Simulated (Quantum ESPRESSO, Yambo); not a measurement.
# Quasiparticle gap of Te2W (2H monolayer) in Yambo, part 3 of 3

How does a plane-wave GW calculation on Te2W (2H monolayer) run from the first input to the gap?

Quantum ESPRESSO 7.5 and Yambo 5.3.0; PBE and many-body steps on it, plane waves. Known limits of the many-body steps: not at the basis limit.

So far. Step 3 (Bands along the symmetry lines): The gap is 0.736 eV, as in the run before at this level. Step 4 (Empty states on the mesh, 6×6×1 mesh, 184 bands): On this mesh the gap is 0.736 eV.

## 6. Screening and self-energy, 6×6×1 mesh, 184 bands, screening to 74.8 eV

Now the one-shot GW correction: screening in the RPA, then the self-energy of the levels asked for.

This step: G0W0 on PBE with spin-orbit coupling, plane waves, norm-conserving pseudopotentials.

File gw3.in:

```
HF_and_locXC
gw0
dyson
ppa
em1d
rim_cut
rim_w
RandQpts= 3000000
RandGvec= 100 RL
CUTGeo= "slab z"
RandGvecW= 9 RL
EXXRLvcs= 88 Ry
VXCRLvcs= 352 Ry
Chimod= "HARTREE"
% BndsRnXp
 1 | 184 |
%
NGsBlkXp= 5.5 Ry
% LongDrXp
 1 | 1 | 0 |
%
% GbndRnge
 1 | 184 |
%
DysSolver= "n"
ExtendOut
PPAPntXp= 27.21138 eV
% QPkrange
 7 | 7 | 59 | 66 |
 1 | 1 | 59 | 66 |
%
```

Launch:

```console
$ OMP_NUM_THREADS=1 mpirun -n 4 yambo -F gw3.in -J gw3 -C gw3 > gw3.log
```

The log of the run:

```text
 Yambo, version 5.3.0

 [02] CORE Variables Setup
 =========================

  [... cell, symmetries and grids as in the set-up ...]

  [02.05] Energies & Occupations
  ==============================

  [X] === General ===
  [X] Electronic Temperature                        :  0.000000  0.000000 [eV K]
  [X] Bosonic    Temperature                        :  0.000000  0.000000 [eV K]
  [X] Finite Temperature mode                       : no
  [X] El. density                                   :  0.33169E+24 [cm-3]
  [X] Fermi Level                                   :  3.192392 [eV]

  [X] === Gaps and Widths ===
  [X] Conduction Band Min                           :  0.736454 [eV]
  [X] Valence Band Max                              :  0.000000 [eV]
  [X] Filled Bands                                  :   62
  [X] Empty Bands                                   :   63  184
  [X] Direct Gap                                    :  0.736454 [eV]
  [X] Direct Gap localized at k                     :   7
  [X] Indirect Gap                                  :  0.736454 [eV]
  [X] Indirect Gap between kpts                     :   7   7
  [X] Last valence band width                       :  1.018386 [eV]
  [X] 1st conduction band width                     :  1.641566 [eV]

 [03] Transferred momenta grid and indexing
 ==========================================

 IBZ Q-points                                      :   7
 BZ  Q-points                                      :   36

 K/Q-points units:
 rlu = crystal or reduced units; cc = cartesian coordinates; iku = interal k-units

 Q [1]          [rlu]:  0.000000  0.000000  0.000000
 Q [2]          [rlu]: -0.18143E-16  0.16667       0.0000
 Q [3]          [rlu]: -0.36286E-16  0.33333       0.0000
 Q [4]          [rlu]:  0.54429E-16 -0.50000       0.0000
 Q [5]          [rlu]:  0.166667  0.166667  0.000000
 Q [6]          [rlu]:  0.166667  0.333333  0.000000
 Q [7]          [rlu]:  0.333333  0.333333  0.000000

 [04] Coloumb potential Random Integration (RIM)
 ===============================================

 Performing RIM of v_slab

  [04.01] RIM initialization
  ==========================

  * Diagonal components only detected *

  8 x (sBL volume)        :  0.043699 [a.u.]
  sBZ random points       :  3000000
  Points outside the sBZ  :  24001124
  RL volume               :  0.196647 [a.u.]
  Integrated volume       :  0.196638 [a.u.]

  [04.02] RIM integrals
  =====================

  Gamma point sphere radius             :  0.042166 [a.u.]
  Points outside the sphere             :  2398760
  [Int_sBZ(q=0) 1/q^2]*(Vol_sBZ)^(-1/3) =:  7.597064
                                 should be <:  7.795600

  Summary of Coulomb integrals for non-metallic bands |Q|[au] RIM/Bare

  Q [1] 0.100000E-4 0.974532 * Q [2] 0.179581 1.053537
  Q [5] 0.311044 1.038070 * Q [3] 0.359163 1.031120
  Q [6] 0.475128 1.019383 * Q [4] 0.538744 1.015635
  Q [7] 0.622088 1.011488
  Non-periodic chartesian directions : none
  Optical renormalization            :  32.12534 [au]
  Polarizability dimension           : length

 [05] Coloumb potential CutOffslab
 =================================

 Cut directionsZ
 Slab Cutoff:Z
 Symmetry test passed : yes

 [06] Dipoles
 ============

  [06.01] Setup: observables and procedures
  =========================================

  [WARNING] [x,Vnl] slows the Dipoles computation. To neglect it rename the ns.kb_pp file

 [07] Dynamic Dielectric Matrix (PPA)
 ====================================

 [WR./gw3//ndb.pp]---------------------------------------------------------------
  Brillouin Zone Q/K grids (IBZ/BZ)                :    7   36    7   36
  RL vectors                                       :  21101 [WF]
  Coulomb cutoff potential                         : slab z
  Electronic Temperature                           :  0.000000 [K]
  Bosonic    Temperature                           :  0.000000 [K]
  PPA    diel. fun.  energies                      : Perdew, Burke & Ernzerhof(X)+Perdew, Burke & Ernzerhof(C)
  wavefunctions                                    : Perdew, Burke & Ernzerhof(X)+Perdew, Burke & Ernzerhof(C)
  Global Gauge                                     : length
  X matrix size                                    :   343
  X band range                                     :    1  184
  X e/h energy range                               : -1.000000 -1.000000 [eV]
  X Time ordering                                  : R
  X Hxc Kernel                                     : HARTREE
  X Drude frequency                                :  0.000000  0.000000
  X poles                                          :  100.0000 [o/o]
  RL vectors in the sum                            :  21101
  [r,Vnl] included                                 : yes
  Field direction                                  :  0.707107E-5  0.707107E-5   0.00000
  BZ energy Double Grid                            : no
  BZ energy DbGd points                            : 0
  BZ Q point size factor                           : -1.000000
  X Optical Averaged directions                    : none

 [08] Local Exchange-Correlation + Non-Local Fock
 ================================================

 [VXC] Plane waves :  140513
 [EXS] Plane waves :  17501

 QP @ state[ 1 ] K range:  1  1
 QP @ state[ 1 ] b range:   59   66
 QP @ state[ 2 ] K range:   7   7
 QP @ state[ 2 ] b range:   59   66

 [xc] Functional : Perdew, Burke & Ernzerhof(X)+Perdew, Burke & Ernzerhof(C)
 [xc] LIBXC used to calculate xc functional
  PP Number of Atomic Species                      :  2
  NLCC RL compoments                               :  140513
  PP Number of Atomic Species                      :  2
  NLCC RL compoments                               :  140513

 [xc] E_xc :  -48.51864 [Ha]
      E_xc :  -97.03728 [Ry]

  Local XC kind (lXC) : Perdew, Burke & Ernzerhof(X)+Perdew, Burke & Ernzerhof(C)
  Non-Local XC kind (nlXC) : Hartree-Fock

  Corrections @ K [1] :  [eV]
 <59|nlXC|59> = -16.21540 -0.80966E-17 <59|lXC|59> = -15.59136 -0.19246E-16
 <60|nlXC|60> = -16.21537  0.71348E-18 <60|lXC|60> = -15.59131 -0.93463E-17
 <61|nlXC|61> = -14.69784  0.54554E-18 <61|lXC|61> = -14.16965 -0.56645E-15
 <62|nlXC|62> = -14.69782 -0.52308E-17 <62|lXC|62> = -14.16964  0.000000
 <63|nlXC|63> = -10.91713 -0.13118E-17 <63|lXC|63> = -14.90255 -0.14751E-17
 <64|nlXC|64> = -10.91713  0.19789E-17 <64|lXC|64> = -14.90255 -0.64906E-16
 <65|nlXC|65> = -10.46174  0.10919E-17 <65|lXC|65> = -14.83337 -0.79288E-17
 <66|nlXC|66> = -10.46174 -0.20012E-17 <66|lXC|66> = -14.83336  0.59005E-17

  Corrections @ K [7] :  [eV]
 <59|nlXC|59> = -16.41796  0.30567E-17 <59|lXC|59> = -14.19312  0.000000
 <60|nlXC|60> = -16.23435  0.78190E-17 <60|lXC|60> = -14.07063 -0.18882E-15
 <61|nlXC|61> = -15.18054 -0.13203E-17 <61|lXC|61> = -14.86583  0.14161E-15
 <62|nlXC|62> = -14.02373 -0.10767E-16 <62|lXC|62> = -14.32277  0.70806E-16
 <63|nlXC|63> = -11.39089 -0.25533E-17 <63|lXC|63> = -15.50630  0.94408E-16
 <64|nlXC|64> = -11.58017 -0.27060E-17 <64|lXC|64> = -15.52166  0.18882E-15
 <65|nlXC|65> = -9.795673 -0.11056E-17 <65|lXC|65> = -14.09374 -0.70806E-16
 <66|nlXC|66> = -9.503147  0.12161E-17 <66|lXC|66> = -13.85396  0.000000

  [08.01] Hartree-Fock occupations report
  =======================================

  [Hartree-Fock] === General ===
  [Hartree-Fock] Electronic Temperature             :  0.000000  0.000000 [eV K]
  [Hartree-Fock] Bosonic    Temperature             :  0.000000  0.000000 [eV K]
  [Hartree-Fock] Finite Temperature mode            : no
  [Hartree-Fock] El. density                        :  0.33169E+24 [cm-3]
  [Hartree-Fock] Fermi Level                        :  3.192392 [eV]

  [Hartree-Fock] === Gaps and Widths ===
  [Hartree-Fock] Conduction Band Min                :  1.029630 [eV]
  [Hartree-Fock] Valence Band Max                   :  0.299041 [eV]
  [Hartree-Fock] Filled Bands                       :   62
  [Hartree-Fock] Empty Bands                        :   63  184
  [Hartree-Fock] Direct Gap                         :  1.741448 [eV]
  [Hartree-Fock] Direct Gap localized at k          :   5
  [Hartree-Fock] Indirect Gap                       :  0.730589 [eV]
  [Hartree-Fock] Indirect Gap between kpts          :   7   5
  [Hartree-Fock] Last valence band width            :  1.451513 [eV]
  [Hartree-Fock] 1st conduction band width          :  5.333811 [eV]

 [09] Dyson equation: Newton solver
 ==================================

  [09.01] RIM-W interpolation
  ===========================

  [WARNING] RIM-W works only for 2D semiconductors with slab cutoff
  Found compatible q grid: 2D
  q_min[ 1 ]:  0.16667      0.21503E-11   0.0000     [rlu]
   0.166667  0.083333  0.000000 [iku]
  q_min[ 2 ]:  0.18143E-16  0.16667       0.0000     [rlu]
   0.18143E-16  0.16667       0.0000     [iku]
  G-vectors :   9
  G-vectors loaded:   63
  Number of interpolated frequencies:  2

  Evaluating coefficients q = 0
  Evaluating coefficients q = 0

  [09.02] RIM-W integrals
  =======================

  8 x (sBL volume)        :  0.043699 [a.u.]
  sBZ random points       :  3000000
  Points outside the sBZ  :  24001124
  RL volume               :  0.196647 [a.u.]
  Integrated volume       :  0.196638 [a.u.]

  [09.03] RIM integrals
  =====================

  Comparison between head Wc = W - v averages: < Wc > [au] RIM-W/RIM

   < -Wc [Q = 1] > 0.441295E-1 0.968501E-4 * < -Wc [Q = 2] > 0.005429 0.005247
   < -Wc [Q = 3] > 0.968129E-3 0.949842E-3 * < -Wc [Q = 4] > 0.329739E-3 0.326366E-3
   < -Wc [Q = 5] > 0.001405 0.001372 * < -Wc [Q = 6] > 0.464400E-3 0.459302E-3
   < -Wc [Q = 7] > 0.222656E-3 0.221215E-3

  Comparison between head Wc = W - v averages: < Wc > [au] RIM-W/RIM

   < -Wc [G = 1,G`=0] > 0.441295E-1 0.968501E-4 * < -Wc [G = 2,G`=0] >-0.002467 0.000000
   < -Wc [G = 3,G`=0] >-0.002467 0.000000 * < -Wc [G = 4,G`=0] >-0.349547E-4  0.00000
   < -Wc [G = 5,G`=0] >-0.349547E-4  0.00000 * < -Wc [G = 6,G`=0] > 0.174954E-3  0.00000
   < -Wc [G = 7,G`=0] > 0.174954E-3  0.00000 * < -Wc [G = 8,G`=0] >-0.175309E-4  0.00000
   < -Wc [G = 9,G`=0] >-0.175309E-4  0.00000

 [10] G0W0 (W PPA)
 =================

 [  GW  ] Bands range     :    1  184
 [GW/PPA] G damping       :  0.100000 [eV]

 QP @ state[ 1 ] K range:  1  1
 QP @ state[ 1 ] b range:   59   66
 QP @ state[ 2 ] K range:   7   7
 QP @ state[ 2 ] b range:   59   66

  Sc/G bands                                       :    1  184
  Sc/G damping                                     :  0.100000 ev
  Sc bands terminator                              : no
  Sx RL components                                 :  17501

  QP @ state[ 1 ] K range                          :  1  1
  QP @ state[ 1 ] b range                          :   59   66
  QP @ state[ 2 ] K range                          :   7   7
  QP @ state[ 2 ] b range                          :   59   66
  GF energies kind                                 : Perdew, Burke & Ernzerhof(X)+Perdew, Burke & Ernzerhof(C)
  GF WF`s kind                                     : Perdew, Burke & Ernzerhof(X)+Perdew, Burke & Ernzerhof(C)
  Xs energies kind                                 : Perdew, Burke & Ernzerhof(X)+Perdew, Burke & Ernzerhof(C)
  Xs WF`s kind                                     : Perdew, Burke & Ernzerhof(X)+Perdew, Burke & Ernzerhof(C)

 [14] Game Over & Game summary
```

This step gave:

```yaml
g0w0_gap_on_the_points_computed: 1.423 eV
starting_gap_on_the_mesh: 0.7365 eV
k_of_the_valence_top: 0.3333, 0.3333, 0
k_of_the_conduction_bottom: 0.3333, 0.3333, 0
least_direct_g0w0_gap_on_the_computed_points: 1.423 eV
z_at_the_valence_top: 0.7231
z_at_the_conduction_bottom: 0.7156
```

The gap on the mesh goes from 0.74 eV to 1.42 eV, a correction of +0.69 eV.

Limits: finite bands, cutoff and mesh. v1 is the top filled band, c1 the lowest empty one. Levels before and after the correction, in eV, zero at the valence-band top of each column:

|  | conduction bottom | valence top |
| --- | --- | --- |
| Kohn-Sham | 0.74 | 0.00 |
| G0W0 | 1.42 | 0.00 |

|  | level | energy (eV) |
| --- | --- | --- |
| Kohn-Sham | (0.333 0.333 0) v4 | -2.239 |
| Kohn-Sham | (0.333 0.333 0) v3 | -2.160 |
| Kohn-Sham | (0.333 0.333 0) v2 | -0.490 |
| Kohn-Sham | (0.333 0.333 0) v1 | 0.000 |
| Kohn-Sham | (0.333 0.333 0) c1 | 0.736 |
| Kohn-Sham | (0.333 0.333 0) c2 | 0.789 |
| Kohn-Sham | (0.333 0.333 0) c3 | 1.817 |
| Kohn-Sham | (0.333 0.333 0) c4 | 1.833 |
| G0W0 | (0.333 0.333 0) v4 | -2.596 |
| G0W0 | (0.333 0.333 0) v3 | -2.525 |
| G0W0 | (0.333 0.333 0) v2 | -0.452 |
| G0W0 | (0.333 0.333 0) v1 | 0.000 |
| G0W0 | (0.333 0.333 0) c1 | 1.423 |
| G0W0 | (0.333 0.333 0) c2 | 1.468 |
| G0W0 | (0.333 0.333 0) c3 | 2.390 |
| G0W0 | (0.333 0.333 0) c4 | 2.383 |

## 7. Where the time went

Times are wall times on the hardware named with each run, good to a factor of about two.

| step | time | memory (GiB) |
| --- | --- | --- |
| ground state | 6.9 min | 2.5 |
| bands along the symmetry lines | 2.1 min | 1.4 |
| empty states on the mesh | 3.5 min | 2.6 |

## 8. What came out

- PBE gap: 0.74 eV, direct
- G0W0 gap on the mesh: 1.42 eV
- GW settings: 6×6×1 mesh, 184 bands, screening to 74.8 eV, Godby-Needs plasmon pole
- known limits: not at the basis limit

In words: G0W0 moves the gap on the mesh from 0.74 eV to 1.42 eV (+0.69 eV), with Z of 0.72 and 0.72 at the edges. Only 2 of the mesh's irreducible points were corrected, so a valley elsewhere could overtake. The dearest step here is «screening and self-energy». Bands and cutoff are finite, so the gap is not at the basis limit. The miss can reach some tenths of an eV and take either sign; the mesh is an error of its own. In the G0W0 run levels were corrected at 2 k points alone, so a gap called «on the mesh» is the least over those, and an edge elsewhere would be missed.

[Paths, hosts, dates, memory and timing lines, banners, echoed tables and standing remarks are left out of the program output.]

[Logs are printed without paths, hosts, clocks, repeated set-up lines and the standing remarks that a program may print on its own settings, such as how far it seeks lower states.]

[Runs of the session that timed out or met a known fault of the program may be left out.]

[Hosts, paths, dates, database ids (printed as entryN), source tags and the programs' standing remarks are cut or masked in the printed files.]
